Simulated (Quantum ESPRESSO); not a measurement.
# GaN/Ga(1-x)Al(x)N (10-10) interfaces, on the lattice of GaN, stepped through the share x of Al, part 2 of 9

Aim: how the results for GaN/Ga(1-x)Al(x)N (10-10) interfaces, on the lattice of GaN change with the share x of Al.

Quantum ESPRESSO 7.5; plane-wave DFT, PBE, GBRV ultrasoft pseudopotentials.

So far. Step 2 (Relaxing cell and ions of the reference):  The last row is no step: it is a fresh SCF in the final cell with a new plane-wave basis, +0 meV from the row before. The relaxed cell has a = 3.218, c = 5.242 Å (conventional setting).

### Step 3. SCF with pw.x of the reference

A bulk run at that cell gives the reference energy and levels.

The input, ref.bulk.in:

```
&control
  prefix = 'ref.bulk'
  outdir = './out'
  pseudo_dir = './pseudo'
  calculation = 'scf'
  tprnfor = .true.
/
&system
  ibrav = 0
  nat = 8
  ntyp = 2
  ecutwfc = 40
  ecutrho = 200
  occupations = 'smearing'
  smearing = 'fd'
  degauss = 0.002
  nbnd = 52
/
&electrons
  conv_thr = 1e-09
  mixing_beta = 0.4
  electron_maxstep = 120
/
ATOMIC_SPECIES
  Ga  69.7230  ga_pbe_v1.4.uspp.F.UPF
  N   14.0070  n_pbe_v1.2.uspp.F.UPF
CELL_PARAMETERS angstrom
  3.21752206800000 0.00000000000000 0.00000000000000
  0.00000000000000 5.24166076800000 0.00000005600000
  0.00000000000000 0.00000005900000 5.57290628000000
ATOMIC_POSITIONS crystal
  Ga  0.500000000000 0.500139361300 0.166667655800
  N   0.500000000000 0.876860436800 0.166666410700
  Ga  0.000000000000 0.000139495500 0.333332605500
  N   0.000000000000 0.376860640500 0.333333478400
  Ga  0.000000000000 0.500139531900 0.666667386300
  N   0.000000000000 0.876860670000 0.666666527900
  Ga  0.500000000000 0.000139393900 0.833332345900
  N   0.500000000000 0.376860470200 0.833333589400
K_POINTS automatic
  10 6 6 0 0 0
```

Started as:

```console
$ OMP_NUM_THREADS=1 mpirun -n 4 pw.x -nk 4 -in ref.bulk.in > ref.bulk.out
```

The log of the run:

```text
[banner, memory and clock lines left out]
Program PWSCF v.7.5 starts
[citation notice left out]

[...]
Message from routine setup:
[...]
bravais-lattice index     =            0
     lattice parameter (alat)  =       6.0802  a.u.
     unit-cell volume          =     634.2621 (a.u.)^3
     number of atoms/cell      =            8
     number of atomic types    =            2
     number of electrons       =        96.00
     number of Kohn-Sham states=           52
     kinetic-energy cutoff     =      40.0000  Ry
     charge density cutoff     =     200.0000  Ry
     scf convergence threshold =      1.0E-09
     mixing beta               =       0.4000
     number of iterations used =            8  plain     mixing
     Exchange-correlation= SLA  PW   PBE  PBE
                           (   1   4   3   4   0   0   0)

[...]
PseudoPot. # 1 for Ga read from file:
     ./pseudo/ga_pbe_v1.4.uspp.F.UPF
     Pseudo is Ultrasoft + core correction, Zval = 19.0
     Generated by new atomic code, or converted to UPF format
     Using radial grid of  871 points,  6 beta functions with:
                l(1) =   0
                l(2) =   0
                l(3) =   1
                l(4) =   1
                l(5) =   2
                l(6) =   2
     Q(r) pseudized with  8 coefficients,  rinner =    1.250   1.250   1.250
                                                       1.250   1.250

     PseudoPot. # 2 for N  read from file:
     ./pseudo/n_pbe_v1.2.uspp.F.UPF
     Pseudo is Ultrasoft + core correction, Zval =  5.0
     Generated by new atomic code, or converted to UPF format
     Using radial grid of  729 points,  4 beta functions with:
                l(1) =   0
                l(2) =   0
                l(3) =   1
                l(4) =   1
     Q(r) pseudized with  8 coefficients,  rinner =    0.900   0.900   0.900

     atomic species   valence    mass     pseudopotential
     Ga               19.00    69.72300     Ga( 1.00)
     N                 5.00    14.00700     N ( 1.00)

      2 Sym. Ops. (no inversion) found

[...]
number of k points=   120  Fermi-Dirac smearing, width (Ry)=  0.0020

     Number of k-points >= 100: set verbosity='high' to print them.

     Dense  grid:    30353 G-vectors     FFT dimensions: (  27,  45,  48)

     Smooth grid:    21653 G-vectors     FFT dimensions: (  25,  40,  45)

     Check: negative core charge=   -0.000002

     Initial potential from superposition of free atoms

     starting charge      92.0000, renormalised to      96.0000
     Starting wfcs are   64 randomized atomic wfcs

     per-process dynamical memory:    97.4 Mb

     Self-consistent Calculation

     iteration #  1     ecut=    40.00 Ry     beta= 0.40
     Davidson diagonalization with overlap
     ethr =  1.00E-02,  avg # of iterations =  2.5

     total energy              =   -1735.29269976 Ry
     estimated scf accuracy    <      20.11561767 Ry

     iteration #  2     ecut=    40.00 Ry     beta= 0.40
[...]
total energy              =   -1742.07015421 Ry
     estimated scf accuracy    <       1.50782174 Ry

     iteration #  3     ecut=    40.00 Ry     beta= 0.40
[...]
total energy              =   -1742.17404996 Ry
     estimated scf accuracy    <       0.13583942 Ry

     iteration #  4     ecut=    40.00 Ry     beta= 0.40
[...]
total energy              =   -1742.19191556 Ry
     estimated scf accuracy    <       0.01366076 Ry

     iteration #  5     ecut=    40.00 Ry     beta= 0.40
[...]
total energy              =   -1742.19248817 Ry
     estimated scf accuracy    <       0.00284381 Ry

     iteration #  6     ecut=    40.00 Ry     beta= 0.40
[...]
total energy              =   -1742.19330180 Ry
     estimated scf accuracy    <       0.00021802 Ry

[...]
iteration #  9     ecut=    40.00 Ry     beta= 0.40
[...]
total energy              =   -1742.19335774 Ry
     estimated scf accuracy    <       0.00000055 Ry

     iteration # 10     ecut=    40.00 Ry     beta= 0.40
[...]
total energy              =   -1742.19335790 Ry
     estimated scf accuracy    <       0.00000002 Ry

     iteration # 11     ecut=    40.00 Ry     beta= 0.40
[...]
total energy              =   -1742.19335791 Ry
     estimated scf accuracy    <          6.5E-09 Ry

     iteration # 12     ecut=    40.00 Ry     beta= 0.40
[...]
End of self-consistent calculation

     Number of k-points >= 100: set verbosity='high' to print the bands.

     the Fermi energy is    11.0087 ev

!    total energy              =   -1742.19335791 Ry
     estimated scf accuracy    <          5.0E-10 Ry
     smearing contrib. (-TS)   =      -0.00000000 Ry
     internal energy E=F+TS    =   -1742.19335791 Ry

     The total energy is F=E-TS. E is the sum of the following terms:
     one-electron contribution =   -1363.36616490 Ry
     hartree contribution      =     731.48181837 Ry
     xc contribution           =    -216.19736133 Ry
     ewald contribution        =    -894.11165006 Ry

     convergence has been achieved in  12 iterations

     Forces acting on atoms (cartesian axes, Ry/au):

     atom    1 type  1   force =     0.00000000    0.00002290    0.00000303
     atom    2 type  2   force =     0.00000000   -0.00000204   -0.00000105
     atom    3 type  1   force =     0.00000000   -0.00001735    0.00000237
     atom    4 type  2   force =     0.00000000   -0.00000266    0.00000140
     atom    5 type  1   force =     0.00000000    0.00002211   -0.00000034
     atom    6 type  2   force =     0.00000000   -0.00000320   -0.00000141
     atom    7 type  1   force =     0.00000000   -0.00001813   -0.00000513
     atom    8 type  2   force =     0.00000000   -0.00000162    0.00000113

     Total force =     0.000041     Total SCF correction =     0.000040
     SCF correction compared to forces is large: reduce conv_thr to get better values

[...]
```

Run time: 1.7 min. Hardware: 4 MPI ranks of Arm Neoverse V1, shared host; peak memory 0.61 GiB; 6.7 min of CPU time.

Numbers from this step:

| Quantity | Value |
| --- | --- |
| free energy | -23703.7482 eV |
| Fermi energy | 11.01 eV |
| valence top, on the run's zero | 10.42 eV |
| conduction bottom, on the run's zero | 12.16 eV |
| gap by band count | 1.739 eV |

### Step 4. Potential by pp.x of the reference

plot_num = 11 writes the bare and Hartree potential, from which vacuum levels or, in a crystal, the mean potential are read.

The input, ref.bulk.pot.in:

```
&inputpp
  prefix = 'ref.bulk'
  outdir = './out'
  filplot = 'ref.bulk.pot.dat'
  plot_num = 11
/
```

Started as:

```console
$ OMP_NUM_THREADS=1 mpirun -n 4 pp.x -in ref.bulk.pot.in > ref.bulk.pot.out
```

The log of the run:

```text
[banner, memory and clock lines left out]
Program POST-PROC v.7.5 starts

          URL

     ./out/ref.bulk.save/

     IMPORTANT: XC functional enforced from input :
     Exchange-correlation= PBE
                           (   1   4   3   4   0   0   0)
     Any further DFT definition will be discarded
     Please, verify this is what you really want

     Check: negative core charge=   -0.000002

     Calling punch_plot, plot_num =  11
     Writing data to file  ref.bulk.pot.dat
     Message from routine chdens:
     namelist plot not found or invalid, exiting
```

Wall time 0.82 s (4 MPI ranks); peak memory 0.09 GiB.

Electrostatic potential energy of an electron; zero at the highest filled level of the SCF mesh. The potential energy, planar mean by z:

z (Å), potential energy, planar mean (eV) and a bar from the least value:
```
     0.00        1.1 ##############################
     0.12        0.8 #############################
     0.35       -1.3 #######################
     0.46       -3.2 ###################
     0.58       -5.3 #############
     0.70       -7.4 #######
     0.93      -10.0 
     1.04      -10.1 
     1.16       -9.8 #
     1.28       -9.3 ##
     1.51       -9.3 ##
     1.63       -9.8 #
     1.74      -10.1 
     1.97       -9.0 ###
     2.09       -7.4 #######
     2.21       -5.3 #############
     2.32       -3.2 ###################
     2.55        0.0 ###########################
     2.67        0.8 #############################
     2.79        1.1 ##############################
     2.90        0.8 #############################
     3.13       -1.3 #######################
     3.25       -3.2 ###################
     3.37       -5.3 #############
     3.48       -7.4 #######
     3.72      -10.0 
     3.83      -10.1 
     3.95       -9.8 #
     4.18       -9.1 ###
     4.30       -9.3 ##
     4.41       -9.8 #
     4.53      -10.1 
     4.76       -9.0 ###
     4.88       -7.4 #######
     4.99       -5.3 #############
     5.11       -3.2 ###################
     5.34        0.0 ###########################
     5.46        0.8 #############################
```

(Part 2 of 9 ends here.)

[Logs are printed without paths, hosts, clocks, repeated set-up lines and the standing remarks that a program may print on its own settings, such as how far it seeks lower states.]

[Hosts, paths, dates, database ids (printed as entryN), source tags and the programs' standing remarks are cut or masked in the printed files.]

[Maps of the electrostatic potential energy from the unnamed code leave out the sawtooth potential of an applied field or a dipole correction, so their vacuum need not be flat; planar profiles and work functions include it.]
